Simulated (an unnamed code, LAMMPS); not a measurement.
# Hybrid functionals on glassy 75SrO-25TiO2 (mol %) (63 atoms), part 2 of 2

What does exact exchange change in glassy 75SrO-25TiO2 (mol %) (63 atoms)?

unnamed code; Kohn-Sham DFT, PBE, PAW (set soft_2), plane waves.

The cell: 21 Sr, 7 Ti and 35 O. The quench rate of 25 K/ps far exceeds what a furnace or splat quench reaches. The network of bonds at the start is that of the classical potential that made the cell. Only the Γ point is sampled, in a cell whose shortest periodic width is 10 Å.

So far. Step 8 (Functional PBEsol): Forces differ from the reference by 82 meV/Å r.m.s., 11 % of their size; the pressure by -4.1 GPa and the gap by -0.097 eV. Step 9 (Functional B3LYP): Forces differ from the reference by 85 meV/Å r.m.s., 11 % of their size; the pressure by -0.29 GPa and the gap by +1.8 eV. It took 2.4 min and 21 cycles; the reference's time can't be set against it, since the two runs asked for unlike analyses.

## Step 11: What the reference run shows (continued)

Electrostatic potential energy in the bc plane at fractional x = 0.892, with atoms of Sr and Ti and O within 0.2 Å of it. With pseudopotentials it is smooth inside the atoms' cores, unlike the true potential.

Ten even steps from '_' (-64 eV) to '@' (12 eV), each cell a mean:
```
@@@@@@@@@@@@@@@@@@%%**==--**%%@@@@@@@@%%##%%%%@@@@@@@@@@
@@@@@@@@@@@@@@@@@@##::____..##@@@@@@@@%%@@@@@@@@@@@@@@@@
@@@@@@@@@@@@@@@@@@##..______**%%@@@@@@@@@@@@@@@@@@@@@@@@
@@@@%%%%%%@@@@@@@@%%++::..==%%@@@@@@@@@@@@@@@@@@@@@@@@@@
@@%%%%##%%%%@@@@@@@@%%####%%%%@@@@@@@@@@@@%%####%%@@@@@@
@@%%%%##%%%%@@@@@@@@@@@@@@@@@@@@@@@@@@@@%%++::::++%%@@@@
@@@@%%%%%%@@@@@@@@@@@@@@@@@@@@@@@@@@@@%%**..____..##@@@@
@@@@@@@@@@@@@@@@@@@@@@@@@@@@@@%%%%%%%%%%##::____::##@@@@
%%%%@@@@@@@@@@@@@@@@@@@@@@@@%%####%%%%%%%%**====##%%@@@@
====%%@@@@@@@@@@@@@@@@@@@@@@%%####%%%%@@@@@@%%%%@@@@@@**
--==##@@@@@@%%@@@@@@@@@@@@@@%%%%%%%%@@@@@@@@@@@@@@@@@@**
####@@@@@@%%##%%%%@@@@@@@@@@@@@@@@@@@@@@##**##@@@@@@@@%%
%%@@@@@@@@%%####%%@@@@@@****%%@@@@@@@@%%++--++%%%%******
**@@@@@@@@%%%%%%%%@@@@##==--++@@@@@@@@@@**==**%%**======
**%%@@@@@@@@%%%%@@@@@@%%++==##@@@@@@@@@@@@%%@@%%++======
####**##@@@@@@@@@@@@@@@@@@@@@@@@@@@@@@@@@@@@@@@@##++==++
%%++--==%%@@@@%%%%##%%%%@@@@@@@@@@%%%%%%@@@@@@@@%%%%##%%
@@**==++%%@@@@##--..::**%%@@@@@@@@%%%%%%@@@@@@@@@@@@@@@@
@@@@%%%%@@@@%%++______--##@@@@@@@@@@@@@@@@@@%%##%%@@@@@@
@@@@@@@@@@@@%%++______--%%@@@@@@@@@@@@@@@@@@++--++%%@@@@
@@@@@@@@@@@@@@##==::--##%%@@@@@@@@@@@@@@@@%%++--++%%@@@@
@@@@@@@@@@@@@@@@%%%%%%%%@@@@@@@@@@@@@@@@%%%%%%##%%@@@@@@
@@@@@@@@@@@@@@@@@@@@@@@@@@@@@@@@@@@@@@%%####%%@@@@@@@@@@
@@@@@@@@@@@@@@@@@@@@%%%%%%%%@@@@@@@@@@##****%%@@@@@@@@@@
```
Columns run along b (10.0 Å; values clipped at the 3rd and 97th percentile), rows up along c (10.0 Å). Atoms in or near the plane, at fractional coordinates: Sr at (0.33, 0.20), Sr at (0.42, 0.90), Ti at (0.93, 0.40), O at (0.46, 0.42), O at (0.83, 0.16), O at (0.08, 0.29).

The largest share in the top eV of filled states is O p (97 % of the projected weight), and in the lowest eV of empty states Ti d (71 % of the projected weight).

## Step 12: Local order

These statistics describe the geometry on which the runs were made.

Density 4.55 g/cm³, 15.83 Å³ an atom.

Pair distribution functions g(r), in bins of 0.2 Å:

```tsv
r (Å)	total	O-O	O-Sr	O-Ti	Sr-Sr	Sr-Ti	Ti-Ti
1.70	0.32	0.00	0.00	2.57	0.00	0.00	0.00
1.90	1.09	0.00	0.00	8.90	0.00	0.00	0.00
2.10	0.52	0.00	0.00	4.20	0.00	0.00	0.00
2.30	0.26	0.00	0.48	0.66	0.00	0.00	0.00
2.50	1.82	0.30	4.59	0.26	0.00	0.00	0.00
2.70	1.99	2.59	3.13	0.23	0.00	0.00	0.00
2.90	1.41	2.33	1.42	0.00	1.06	0.00	3.85
3.10	0.73	1.16	0.78	0.00	0.73	0.00	0.00
3.30	1.11	1.24	0.59	0.29	1.31	4.42	0.00
3.50	0.89	0.81	0.40	0.26	2.67	1.96	1.30
3.70	0.76	0.76	0.39	0.24	1.46	2.17	2.40
3.90	0.91	1.08	0.61	0.74	1.05	1.78	1.10
4.10	0.89	0.90	0.42	1.26	1.83	1.30	0.00
4.30	0.74	0.84	0.59	0.43	0.88	1.29	0.86
4.50	0.85	0.58	0.90	1.19	0.53	1.74	0.00
4.70	1.04	0.85	1.07	1.83	1.05	0.49	0.00
4.90	1.44	1.35	1.74	1.28	1.21	1.13	0.00
```

Bonds by pair of elements; cutoffs follow the first minimum of g(r), held within bounds set by covalent radii, and pairs that aren't listed don't count as bonded:

```tsv
pair A-B	cutoff (Å)	bonds	mean length (Å)	spread (Å)	shortest (Å)	B about A	A about B
O-Sr	3.23	137	2.69	0.203	2.38	3.91	6.52
O-Ti	2.64	40	1.99	0.175	1.76	1.14	5.71
```

The cutoff for O-Sr falls short of the minimum of g(r), so counts run low and odd coordinations can be artefacts.

How many atoms have how many bonded neighbours:

```tsv
element	mean	3	4	5	6	7	8
O	5.06	1	8	16	8	2	0
Sr	6.52	0	0	3	7	8	3
Ti	5.71	0	1	0	6	0	0
```

First main peaks of g(r), for some of the pairs, lie near 2.8 Å (O-O), 2.6 Å (O-Sr), 1.9 Å (O-Ti) and 3.4 Å (Sr-Ti).

The surroundings of O39, which bears the longest force, nearest first, numbered as they follow in the input and with coordinates relative to it.

```tsv
atom	x	y	z	distance (Å)	bonds	Fx	Fy	Fz (eV/Å)
O39	0.00	0.00	0.00	0.00	5	0.24	-2.17	-1.49
Ti25	0.00	1.49	1.00	1.80	6	0.09	-0.23	-0.09
O36	-1.59	0.86	1.77	2.53	5	-1.01	-0.38	0.84
Sr11	-0.62	-1.75	1.74	2.55	8	0.30	0.13	-0.12
Sr1	-0.78	-1.83	-1.68	2.60	5	0.09	0.13	0.64
O29	1.86	1.90	-0.15	2.66	6	0.60	0.20	-0.72
O55	-1.01	2.54	-0.56	2.79	4	0.41	0.98	1.13
O37	1.26	0.68	2.40	2.80	7	0.75	-0.17	0.52
Sr4	2.94	-0.34	0.35	2.98	7	-0.49	-0.59	0.93
O61	1.87	-1.88	-1.46	3.03	5	-0.17	1.61	-1.40
O48	-2.10	0.20	-2.27	3.10	4	-0.72	-1.57	-0.28
Sr5	2.03	0.61	-2.33	3.15	7	-0.64	0.20	-0.14
Ti22	-1.56	1.91	-2.15	3.27	4	-0.51	-0.67	0.69
```

The column of bonds counts only the pairs O-Sr within 3.23 Å, O-Ti within 2.64 Å; other neighbours, such as metal atoms beside each other in a compound, aren't counted, and periodic images can show an atom twice.

## Step 13: Results

```
free energy per atom                             : -1775.7142 eV/atom
pressure                                         : -0.4519 GPa
r.m.s. force component                           : 0.7609 eV/Å
gap (highest filled to lowest empty level) : 2.803 eV
wall time of the 7 DFT runs                      : 8.8 min
```

**Reading.** In order of size, the gap is 2.63 eV (LDA), 2.71 eV (PBEsol), 2.80 eV (PBE), 3.25 eV (r2SCAN), 4.19 eV (HSE06), 4.59 eV (B3LYP) and 4.93 eV (PBE0). Among the changes of functional, dispersion, potentials or spin set against this reference, functional LDA moves the forces most, by 161 meV/Å r.m.s. (21 %). The gap changes by +1.38 eV with HSE06.

Between filled and empty levels lie 2.80 eV (at Γ alone); a semilocal functional tends to put such gaps too low. In a disordered cell it changes from sample to sample, and tail or defect levels can set it.

**Limits.** The force components of 0.76 eV/Å r.m.s. come partly from thermal motion and partly from the difference between the classical potential and DFT. The pressure of a single frame lacks the kinetic term.

Wall times in the study that this comes from, which may hold more runs than are used here (Sr3TiO5, 63 atoms), on shared hosts:

| program | run | level | k-mesh | cutoff | hardware | wall time |
| --- | --- | --- | --- | --- | --- | --- |
| unnamed code | SCF and DOS | PBE | 1×1×1 | 420 eV | 4 threads of Arm Neoverse V2 | 12 s |
| unnamed code | SCF and DOS | HSE06 | 1×1×1 | 420 eV | 4 threads of Arm Neoverse V2 | 2.7 min |
| unnamed code | SCF and DOS | r2SCAN | 1×1×1 | 500 eV | 4 threads of Arm Neoverse V2 | 31 s |
| unnamed code | SCF and DOS | LDA | 1×1×1 | 420 eV | 4 threads of Arm Neoverse V2 | 11 s |
| unnamed code | SCF and DOS | PBE0 | 1×1×1 | 420 eV | 4 threads of Arm Neoverse V2 | 2.7 min |
| unnamed code | SCF and DOS | PBEsol | 1×1×1 | 420 eV | 4 threads of Arm Neoverse V2 | 12 s |
| unnamed code | SCF and DOS | B3LYP | 1×1×1 | 420 eV | 4 threads of Arm Neoverse V2 | 2.4 min |

[Logs are printed without paths, hosts, clocks, repeated set-up lines and the standing remarks that a program may print on its own settings, such as how far it seeks lower states.]

[Hosts, paths, dates, database ids (printed as entryN), source tags and the programs' standing remarks are cut or masked in the printed files.]
